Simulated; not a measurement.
**BeCl2 (model cell, started as fluorite): phonon inputs changed**

Aim: a phonon run on BeCl2 (model cell, started as fluorite) at the usual settings, then tests of other inputs against it.

Program: an electronic-structure code. Level of theory: DFT PBEsol, scalar-relativistic, plane waves, PAW; PAW set soft_1. Results are calculated unless marked as measured.

The structure was built from a prototype and need not be the compound's stable phase.

**1. The structure**

It takes space group Fm-3m (No. 225, cubic). The conventional cell has a = 5.921 Å, b = 5.921 Å, c = 5.921 Å, α = 90.00°, β = 90.00°, γ = 90.00°. Be has 8 Cl at 2.56 Å nearest. Nearest to Cl lie 4 Be at 2.56 Å. Farther neighbours and most contacts between anions are not listed.

Structure file:

```cif
data_structure
_symmetry_space_group_name_H-M 'P 1'
_symmetry_Int_Tables_number 1
_cell_length_a 4.1865
_cell_length_b 4.1865
_cell_length_c 4.1865
_cell_angle_alpha 60.000
_cell_angle_beta 60.000
_cell_angle_gamma 60.000
_cell_volume 51.89
loop_
_atom_site_label
_atom_site_type_symbol
_atom_site_fract_x
_atom_site_fract_y
_atom_site_fract_z
_atom_site_occupancy
Be1 Be 0.00000 0.00000 0.00000 1
Cl2 Cl 0.25000 0.25000 0.25000 1
Cl3 Cl 0.75000 0.75000 0.75000 1
```

**2. Zone-centre response**

The cell comes from relaxations at this level that are not shown. The zone centre comes first: it holds the modes that light can see, as far as symmetry allows. The response to a homogeneous field gives the Born charges and the dielectric tensor, and its change with displacement the Raman tensors.

input.yaml

```yaml
crystal:
  lattice:
    - [0.0, 2.960324773, 2.960324773]
    - [2.960324773, 0.0, 2.960324773]
    - [2.960324773, 2.960324773, 0.0]
  atoms:
    - { symbol: Be, position: [0.0, 0.0, 0.0] }
    - { symbol: Cl, position: [0.25, 0.25, 0.25] }
    - { symbol: Cl, position: [0.75, 0.75, 0.75] }
kpoints:
  mp_grid: { grid: [8, 8, 8] }
hamiltonian:
  xc: pbesol
  pseudopotentials: { kind: paw, paw: { folder: soft_1 }, xc_functional: pbe }
scf:
  occupations: { method: fixed }
output:
  eigenvalues: true
phonons:
  method: dfpt
  dielectric: true
  rigid_motions: translations
  raman: true
```

Launch:

```
dft run input.yaml --threads 4 --pin off --max-ram 10240MiB --backend cpu --events-out ev --progress --plain --runs-dir out
```

Numbers of over 12 decimals in the logs are rounded to 6 here.

Log:

```text
Engine: dft, x86_64-unknown-linux-gnu
Pseudopotentials: kind: paw
Pseudopotential: Be, paw, valence charge 2, recommended cutoff 420 eV (normal), soft_1/Be.paw
Pseudopotential: Cl, paw, valence charge 7, recommended cutoff 420 eV (normal), soft_1/Cl.paw
Functional definition: PBEsol
  exchange = pbesol_x
  correlation = pbesol_c
Crystal: 3 atoms, lattice volume = 51.886 Å³
Basis set: ecut = 420 eV, 965 PW (Γ), exchange–correlation on 60×60×60 points (8 copies of the dense FFT grid, shifted against one another)
Bands: 12, of which v1, the nominal top of the filled ones, is band 8 counted from 1 (7 counted from 0)
Symmetry: 48 space group operations
k-points: 95 of 512 (irreducible under 4 space group operations, time reversal used)
Non-local potential: Be, projectors of the file, l = 0: 2, l = 1: 2, l = 2: 1
Non-local potential: Cl, projectors of the file, l = 0: 2, l = 1: 2, l = 2: 1
PAW form: soft (Blöchl's): semilocal exchange-correlation on the pseudo side does not see the compensation charge
PAW frozen core: Be, regenerated for the run's functional, and the local potential with it (the file was generated under x = pbe(κ = 0.804, μ = 0.219515), c = pbe(β = 0.066725))
PAW frozen core: Cl, regenerated for the run's functional, and the local potential with it (the file was generated under x = pbe(κ = 0.804, μ = 0.219515), c = pbe(β = 0.066725))
PAW one-centre angular grid: Be, 110 points (default); XC on 64 Gauss nodes
PAW one-centre angular grid: Cl, 110 points (default); XC on 64 Gauss nodes
Initial density: superposition of atomic densities (chi_scale 0.1, normalization cell, long waves kept (reshape's long-wave potential 0.00 eV rms))
Initial wavefunctions: pseudopotential atomic-orbital guess
Functional: x = pbesol(κ = 0.804, μ = 0.123457), c = pbesol(β = 0.046)
SCF iter   1: F=—  HF=-2213.327174 eV  |F-HF|=—  |Δ(HF+E_count)|=         —  Δρ=2.75e-2  dr2=5.95e-1  ethr=3.10e-3  ⟨swp⟩=5.4  Hψ=6849  notcnv=0  defer=86
preconditioner: auto → none  [insulator: Δε(μ)=2.437 eV  Ē_g=11.608 eV  n_scr=14 (ndim 8)  ℏωp=20.6 eV  f_vac=0.003  ε∞_Penn≈4.2]
SCF iter   2: F=—  HF=-2213.160710 eV  |F-HF|=—  |Δ(HF+E_count)|=   1.66e-1  Δρ=1.16e-2  dr2=4.42e-2  ethr=3.10e-3  ⟨swp⟩=2.9  Hψ=2816  notcnv=0  defer=144
SCF iter   3: F=—  HF=-2213.155062 eV  |F-HF|=—  |Δ(HF+E_count)|=   5.65e-3  Δρ=4.78e-3  dr2=7.88e-3  ethr=2.76e-4  ⟨swp⟩=2.9  Hψ=1967  notcnv=0  defer=178
SCF iter   4: F=—  HF=-2213.155157 eV  |F-HF|=—  |Δ(HF+E_count)|=   9.54e-5  Δρ=3.93e-4  dr2=6.47e-5  ethr=4.92e-5  ⟨swp⟩=2.1  Hψ=1412  notcnv=0  defer=178
SCF iter   5: F=—  HF=-2213.155219 eV  |F-HF|=—  |Δ(HF+E_count)|=   6.22e-5  Δρ=1.13e-4  dr2=2.52e-6  ethr=4.04e-7  ⟨swp⟩=2.0  Hψ=1950  notcnv=0  defer=176
SCF iter   6: F=—  HF=-2213.155220 eV  |F-HF|=—  |Δ(HF+E_count)|=   4.80e-7  Δρ=1.12e-5  dr2=6.07e-8  ethr=1.57e-8  ⟨swp⟩=2.3  Hψ=1801  notcnv=0  defer=1
SCF iter   7: F=—  HF=-2213.155219 eV  |F-HF|=—  |Δ(HF+E_count)|=   1.29e-6  Δρ=5.95e-6  dr2=7.28e-9  ethr=3.79e-10  ⟨swp⟩=2.3  Hψ=1919  notcnv=0
SCF iter   8: F=-2213.155219 eV  HF=-2213.155219 eV  |F-HF|=3.64e-12  |Δ(HF+E_count)|=   2.00e-9  Δρ=3.52e-7  dr2=2.29e-11  ethr=1.00e-12  ⟨swp⟩=7.4  Hψ=8075  notcnv=0
SCF 1 converged in 8 iterations: F = -2213.155219 eV  dr2 = 2.29e-11
  greatest PAW one-centre occupation: 0.909 electrons in one spin orbital (limit 2), on the Cl atom at site 2 (counted from 0), in its partial waves of l = 0
DFPT response loops at Γ: preconditioner auto → none (the input reference at scf.mixing.eps_inf says where Resta's filter doesn't serve); β = 0.50; Broyden in place of MSR1
── the response to a field inside a basis, on 8×8×8 k-points: an SCF that follows is theirs, and a resumed run solves both again ──
Bands: 9, of which v1, the nominal top of the filled ones, is band 8 counted from 1 (7 counted from 0)
k-points: 60
Initial density: handed on by an earlier stage of this run
Initial wavefunctions: pseudopotential atomic-orbital guess (no wavefunctions were taken with the density)
Eigensolver: Dense (60 Hₖ)
SCF iter   1: F=—  HF=-2213.153604 eV  |F-HF|=—  |Δ(HF+E_count)|=         —  Δρ=8.63e-5  dr2=5.71e-7  ethr=1.00e-1
preconditioner: auto → none  [insulator: Δε(μ)=2.080 eV  Ē_g=9.235 eV  n_scr=14 (ndim 8)  ℏωp=20.6 eV  f_vac=0.019  ε∞_Penn≈6.0]
SCF iter   2: F=—  HF=-2213.153605 eV  |F-HF|=—  |Δ(HF+E_count)|=   8.52e-7  Δρ=4.28e-5  dr2=1.37e-7  ethr=3.57e-9
SCF iter   3: F=—  HF=-2213.153606 eV  |F-HF|=—  |Δ(HF+E_count)|=   3.20e-7  Δρ=3.66e-6  dr2=7.96e-9  ethr=8.58e-10
SCF iter   4: F=-2213.153606 eV  HF=-2213.153606 eV  |F-HF|=1.60e-10  |Δ(HF+E_count)|=   1.74e-9  Δρ=6.72e-7  dr2=9.37e-11  ethr=4.98e-11
SCF 1 converged in 4 iterations: F = -2213.153606 eV  dr2 = 9.37e-11
DFPT response loops at Γ: mixed as the last ones told, above
DFPT response loops at Γ: mixed as the last ones told, above
SCF converged after 8 iterations
Free energy (F): -2213.155219 eV
Harris-Foulkes:  -2213.155219 eV  (|F-HF|=3.64e-12)
Internal energy: -2213.155219 eV  (E = F + TS)
E sigma→0 (E₀):  -2213.155219 eV
Fermi energy:    5.029423 eV
--- Per-component energies (eV) ---
  E_band       = -17.191823
  E_kinetic    = 322.571114
  E_local      = -408.778559  (includes V_loc(G=0)·N_el)
  E_nonlocal   = 66.370946
  E_hartree    = 130.555427
  E_xc         = -231.725878
  E_vxc        = -251.308982  (∫ρ·V_xc dr)
  E_paw        = -1339.142647  (= ΣΔE_a)
  E_vpaw       = -7.157491  (= ΣTr[D̂ρ^β])
  E_aug_tail   = 0.000248  (compensation charges beyond the density's cutoff)
  E_ewald      = -753.172265
  E_core_change = 0.166396  (= ΣΔE_core)
  E_smearing   = -0.000000  (= −TS)
  E_closure    = 0.000000  (closes the sum)
  Σ components = -2213.155219   (vs F -2213.155219, Δ=0.00e0)
--- Band table (eV; the first three rows and the last of 95) ---
  k-point 0: bands = [... 4 lower, 1.1868, 3.4621, 3.4621, 3.4621, 6.9799, 8.4281, 8.4281, 8.4281]
  k-point 1: bands = [... 4 lower, 1.1977, 3.0875, 3.2820, 3.2820, 7.5430, 8.6726, 8.6726, 8.6805]
  k-point 2: bands = [... 4 lower, 1.2542, 2.4016, 2.8438, 2.8438, 8.3687, 9.3563, 9.3563, 9.7560]
  k-point 94: bands = [... 4 lower, 1.7273, 1.7273, 4.6729, 4.7847, 8.2719, 10.2668, 11.3863, 11.3863]
--- Phonons (Γ-DFPT): 2 representative perturbations + reference, on 95 of 512 k-points (Σ response iterations 6) ---
  k mesh reduced under 4 symmetry operations, with k and −k counted as one. Each operation leaves every solved perturbation unchanged. A smaller set is not considered because the run solves the response to a homogeneous field
  ASR residual: 2.491e-4 → 0.000e0 eV/Å²; symmetrization residual: 4.035e-7 eV/Å²
  ASR residual per site (eV/Å²): 5.76e-5 2.49e-4 2.49e-4
  Γ frequencies (cm⁻¹): -291.76 -291.76 -291.76 0.00 0.00 0.00 219.28 219.28 219.28
  ε∞ (high-frequency dielectric tensor):
        4.597629     0.000000    -0.000000
        0.000000     4.597629     0.000000
       -0.000000     0.000000     4.597629
  softest optical mode at Γ: -291.76 cm⁻¹; the repairs (sum rule, projections) moved no ω² at Γ by more than (1.42 cm⁻¹)²
  Born effective charges Z* (e; rows j = field, columns β = displacement):
    site 0:
         2.91491    0.00000    0.00000
        -0.00000    2.91491    0.00000
         0.00000    0.00000    2.91491
    site 1:
        -1.45745   -0.00000    0.00000
         0.00000   -1.45745    0.00000
        -0.00000   -0.00000   -1.45745
    site 2:
        -1.45745    0.00000   -0.00000
         0.00000   -1.45745   -0.00000
        -0.00000   -0.00000   -1.45745
  Z* charge neutrality: 5.254e-4 e pre-enforcement
  solved inside a basis spanned on kpoints, on 8×8×8 k-points transformed towards the longest dipole: ε∞ is read to err by 1.1e-2, Z* by 9.4e-3 e (field_mesh: kpoints solves on kpoints); Z* is corrected for what the basis lacks
  Raman tensors (in the event stream and the table raman_tensors.tsv): an entry may err by 5.5e-3 Å², one of the second-order susceptibility by 4.1e-20 pm/V (basis, points and sum rule); their sum over the sites missed zero by 4.441e-16 Å² ahead of its enforcement
  optical modes at Γ without the LO–TO term, one row a degenerate level:
      ω (cm⁻¹)  modes    IR ((D/Å)²/amu)  static Raman (Å⁴/amu)  depolarisation
       -291.76      3            73.5479                 0.0000               —
        219.28      3             0.0000                22.8504           0.750
  optical modes at Γ + LO–TO along q̂ = [1.0000, 0.0000, 0.0000]:
      ω (cm⁻¹)  modes    IR ((D/Å)²/amu)  static Raman (Å⁴/amu)  depolarisation
       -291.76      2            49.0319                 0.0000               —
        219.28      3             0.0000                22.8504           0.750
        366.15      1            24.5160                 0.0000               —
  optical modes at Γ + LO–TO along q̂ = [0.0000, 1.0000, 0.0000]:
      ω (cm⁻¹)  modes    IR ((D/Å)²/amu)  static Raman (Å⁴/amu)  depolarisation
       -291.76      2            49.0319                 0.0000               —
        219.28      3             0.0000                22.8504           0.750
        366.15      1            24.5160                 0.0000               —
  optical modes at Γ + LO–TO along q̂ = [0.0000, 0.0000, 1.0000]:
      ω (cm⁻¹)  modes    IR ((D/Å)²/amu)  static Raman (Å⁴/amu)  depolarisation
       -291.76      2            49.0319                 0.0000               —
        219.28      3             0.0000                22.8504           0.750
        366.15      1            24.5160                 0.0000               —
```

It took 25 s on 4 threads of Intel Xeon Platinum 8488C (Sapphire Rapids), shared host; peak memory 0.83 GiB; 96 s of CPU time.

This step gave:

- gap on the k-mesh: 1.900 eV
- volume per atom: 17.30 Å³
- sum-rule residual before enforcement: 2.49e-4 eV/Å²
- miss of the charge sum rule: 5.25e-4 e
- estimated error of the dielectric tensor: 0.01089
- estimated error of the Born charges: 0.009438 e
- point group: m-3m
- highest optical mode at the zone centre (no LO-TO term): 219.3 cm⁻¹
- lowest optical zone-centre mode: -291.8 cm⁻¹
- mean high-frequency dielectric constant: 4.598
- largest Born charge (third of the trace): 2.915 e
- top of the zone-centre spectrum with the field: 366.1 cm⁻¹

Without the LO-TO term. Patterns of degenerate modes are one choice out of their space. The modes at Γ (shares of kinetic energy by element, %) (negative means imaginary):

```
mode  frequency (cm⁻¹)  symmetry  Be %  Cl %
   1            -291.8       T1u    89    11
   2            -291.8       T1u    89    11
   3            -291.8       T1u    89    11
   4               0.0  acoustic    11    89
   5               0.0  acoustic    11    89
   6               0.0  acoustic    11    89
   7             219.3       T2g     0   100
   8             219.3       T2g     0   100
   9             219.3       T2g     0   100
```

Displacements in mode 3 (-291.8 cm⁻¹), the largest set to 1:
```
Be1  1.00  0.00  0.00
Cl2 -0.13  0.00  0.00
Cl3 -0.13  0.00  0.00
```

Displacements in mode 9 (219.3 cm⁻¹), the largest set to 1:
```
Be1  0.00  0.00  0.00
Cl2 -1.00 -0.08 -0.51
Cl3  1.00  0.08  0.51
```

Before it was imposed, the acoustic sum rule was missed by 2.5e-4 eV/Å² and the charge sum rule by 5.3e-4 e. Small misses are needed for a sound result but don't prove that mesh and cutoff are converged. The lowest optical mode is imaginary, 291.8i cm⁻¹, so the energy falls along it.

**3. The dispersion**

Stability and thermal properties need the whole zone. Linear response on a 4×4×4 q mesh gives force constants as far as a supercell of that size would, and the tensors from the zone-centre run are typed in so that the long-range dipole term is interpolated apart.

input.yaml, the sections that differ from step 2:

```yaml
phonons:
  method: dfpt
  qmesh: [4, 4, 4]
  temperatures: { t_max: 1000, t_step: 50 }
  qpath:
    path:
      - [[0.0, 0.0, 0.0], [0.5, 0.0, 0.5], [0.625, 0.25, 0.625]]
      - [[0.375, 0.375, 0.75], [0.0, 0.0, 0.0], [0.5, 0.5, 0.5], [0.5, 0.25, 0.75], [0.5, 0.0, 0.5]]
    npoints: 10
  non_analytic_term:
    high_frequency_dielectric_tensor: [[4.5976, 0.0, 0.0], [0.0, 4.5976, 0.0], [0.0, 0.0, 4.5976]]
    born_effective_charges:
      - { species: Be, tensor: [[2.9149, 0.0, 0.0], [0.0, 2.9149, 0.0], [0.0, 0.0, 2.9149]] }
      - { species: Cl, tensor: [[-1.4575, 0.0, 0.0], [0.0, -1.4575, 0.0], [0.0, 0.0, -1.4575]] }
      - { species: Cl, tensor: [[-1.4575, 0.0, 0.0], [0.0, -1.4575, 0.0], [0.0, 0.0, -1.4575]] }
    source: "zone-centre run at this cell"
# crystal, kpoints, hamiltonian, scf, output: as in step 2
```

Log:

```text
Warning: phonons: the dynamical matrix that this run interpolates holds no multipole term above the dipole-dipole one, and a site of this crystal is no centre of inversion, so its interpolated transverse optical and acoustic branches and sound speeds can stay off near Gamma, and the density of states and the thermodynamics with them. What a run solves at a wave vector of phonons.qpoints, Gamma apart, where the deck admits one, is free of this, and under fd what a larger phonons.supercell samples
[...]
Crystal: 3 atoms, lattice volume = 51.886 Å³
Basis set: ecut = 420 eV, 965 PW (Γ), exchange–correlation on 60×60×60 points (8 copies of the dense FFT grid, shifted against one another)
Bands: 12, of which v1, the nominal top of the filled ones, is band 8 counted from 1 (7 counted from 0)
Symmetry: 48 space group operations
k-points: 29 of 512
[...]
SCF iter   1: F=—  HF=-2213.327184 eV  |F-HF|=—  |Δ(HF+E_count)|=         —  Δρ=2.76e-2  dr2=5.98e-1  ethr=3.10e-3  ⟨swp⟩=5.3  Hψ=2081  notcnv=0  defer=24
[...]
SCF iter   9: F=-2213.155219 eV  HF=-2213.155219 eV  |F-HF|=4.55e-13  |Δ(HF+E_count)|=  7.28e-11  Δρ=1.12e-7  dr2=2.90e-12  ethr=1.00e-12  ⟨swp⟩=7.5  Hψ=2118  notcnv=0
SCF 1 converged in 9 iterations: F = -2213.155219 eV  dr2 = 2.90e-12
[...]
NSCF: frozen V_eff on 29 k-points
[...]
DFPT response loops at q = (0, 0, 0) (fractional): preconditioner auto → none (the input reference at scf.mixing.eps_inf says where Resta's filter doesn't serve); β = 0.50; Broyden in place of MSR1
[...]
SCF converged after 9 iterations
Free energy (F): -2213.155219 eV
[...]
Internal energy: -2213.155219 eV  (E = F + TS)
E sigma→0 (E₀):  -2213.155219 eV
Fermi energy:    5.029420 eV
[...]
--- Band table (eV; the first three rows and the last of 29) ---
  k-point 0: bands = [... 4 lower, 1.1868, 3.4621, 3.4621, 3.4621, 6.9798, 8.4281, 8.4281, 8.4281]
  k-point 1: bands = [... 4 lower, 1.1977, 3.0875, 3.2820, 3.2820, 7.5430, 8.6726, 8.6726, 8.6805]
  k-point 2: bands = [... 4 lower, 1.2542, 2.4016, 2.8438, 2.8438, 8.3687, 9.3563, 9.3563, 9.7560]
  k-point 28: bands = [... 4 lower, 1.7273, 1.7273, 4.6729, 4.7847, 8.2719, 10.2668, 11.3863, 11.3863]
--- Phonons (Γ-DFPT): 2 representative perturbations + reference (Σ response iterations 6) ---
  ASR residual: 8.246e-5 → 0.000e0 eV/Å²; symmetrization residual: 1.242e-7 eV/Å²
  ASR residual per site (eV/Å²): 7.22e-5 8.25e-5 8.25e-5
  Γ frequencies (cm⁻¹): -291.76 -291.76 -291.76 0.00 0.00 0.00 219.28 219.28 219.28
--- Phonons (arbitrary-q DFPT): 8 irreducible q on the 4×4×4 mesh ---
  q = [0.0000, 0.0000, 0.0000] (star 1, of the zone-centre solve; hermiticity 6.60e-8, symmetrization 1.50e-13): -291.76 -291.76 -291.76 -0.00 0.00 0.00 219.28 219.28 219.28
  q = [0.0000, 0.0000, 0.2500] (star 8, 2 solved perturbations on 288 of 512 k-point pairs; hermiticity 6.16e-8, symmetrization 2.72e-13): -310.46 -310.46 -123.29 107.46 107.46 195.14 216.82 216.82 320.77
[...]
q = [0.0000, 0.2500, 0.2500] (star 6, 4 solved perturbations in 528 linear systems a pass and spin channel, the states on 164 of 512 k-point pairs; hermiticity 1.64e-7, symmetrization 2.07e-14): -323.62 -323.62 -131.08 -131.08 -54.13 227.84 263.30 263.30 381.90
[...]
sum rule: each row above includes the acoustic sum rule's correction from the zone centre's row sums; it moved no ω² by more than (1.48 cm⁻¹)²
  mesh force constants: q→R imaginary residual 1.98e-17; ASR residual 8.246e-5 → 0.000e0 eV/Å²; symmetrization residual 6.661e-15 eV/Å²
  interpolated dispersion: 63 rows × 9 modes
  density of states and harmonic sums: on the 20×20×20 q-mesh, interpolated from the force constants of a 4×4×4 supercell (with the dipole–dipole term of supplied tensors)
  largest difference from the sums on the solved wave vectors: F 2.28e-2 eV, S 2.85e-5 and C_V 7.93e-6 eV/K
  zero-point energy: 0.068550 eV/cell   skipped modes (ω ≤ 0): 1105, of them read as no rigid motion or as one in doubt: 1102 (4.387e0 modes/cell left out, lowest -333.96 cm⁻¹)   left out of the sums: 4.87e-1 of the cell's modes: C_V's classical limit lies that fraction below 3 k_B per atom; for a crystal, a wire or a layer, F and S can be off by more, and a phonons.interpolated_qmesh denser along its periods is the remedy for the sampling
```

Wall time 41 s (4 threads); peak memory 1.1 GiB.

Numbers from this step:

- sum-rule residual before enforcement: 8.25e-5 eV/Å²
- lowest frequency on the path: -334.0 cm⁻¹
- highest frequency on the path or at a solved wavevector: 383.4 cm⁻¹
- lowest mode on the q mesh (acoustic modes at Γ apart): -333.8 cm⁻¹

Frequencies (cm⁻¹) solved at each irreducible wavevector; negative means imaginary. Frequencies by wavevector, by row:

```
q in reciprocal lattice units  star  mode 1  mode 2  mode 3  mode 4  mode 5  mode 6  mode 7  mode 8  mode 9
                        0 0 0     1  -291.8  -291.8  -291.8       0       0       0   219.3   219.3   219.3
                     0 0 0.25     8  -310.5  -310.5  -123.3   107.5   107.5   195.1   216.8   216.8   320.8
                     0 0 -0.5     4  -326.7  -326.7    -222   166.6   166.6   193.1     201     201     292
                  0 0.25 0.25     6  -323.6  -323.6  -131.1  -131.1   -54.1   227.8   263.3   263.3   381.9
                  0 0.25 -0.5    24  -330.1  -308.2  -209.7  -170.2  -118.3   236.6   264.2   273.7   301.5
                 0 0.25 -0.25    12  -316.7  -311.3  -182.5  -140.4   112.5   198.2   220.1   246.9   303.6
                  0 -0.5 -0.5     3  -333.8  -333.8  -271.5  -197.9  -197.9   286.2   286.2   311.6   383.4
              0.25 -0.5 -0.25     6  -328.6    -236  -228.9  -225.8  -225.8   237.2   237.2   295.5   305.5
```

Symmetry leaves 8 wavevectors to solve. The lowest mode among them, the acoustic zeros apart, lies at q = (0, -0.5, -0.5) and is imaginary, 333.8i cm⁻¹, so the energy falls along it.

**4. Test: a supercell key**

The change under test: a supercell key. Against the base run the input also has no typed dielectric and Born tensors, no q mesh and a cap on SCF iterations.

This step: DFT PBEsol, scalar-relativistic, plane waves, PAW.

input.yaml, the sections that differ from step 3:

```yaml
scf:
  occupations: { method: fixed }
  max_iter: 70
phonons:
  method: dfpt
  supercell: [2, 2, 2]
# crystal, kpoints, hamiltonian, output: as in step 3
```

Log:

```text
Error: invalid value for `phonons.supercell`: set with method: dfpt — a finite-displacement knob: the key is read under method: fd alone, which displaces atoms in that supercell; dfpt displaces nothing. How far the force constants reach is set under fd by supercell's repeats or qmesh's divisions, and under dfpt by the divisions of qmesh, the mesh of wave vectors that it solves, the costly one; without qmesh dfpt forms no density of states and no thermodynamic sums. Remove supercell
```

Run time: 0.03 s. Hardware: 4 threads; peak memory 0.052 GiB.

The input was rejected at the start.

The program's message: “Error: invalid value for `phonons.supercell`: set with method: dfpt — a finite-displacement knob: the key is read under method: fd alone, which displaces atoms in that supercell; dfpt displaces nothin …”

The fault put into the input: a supercell asked of linear response.

[end of part 1 of 2]

[Logs are printed without paths, hosts, clocks, repeated set-up lines and the standing remarks that a program may print on its own settings, such as how far it seeks lower states.]

[Hosts, paths, dates, database ids (printed as entryN), source tags and the programs' standing remarks are cut or masked in the printed files.]
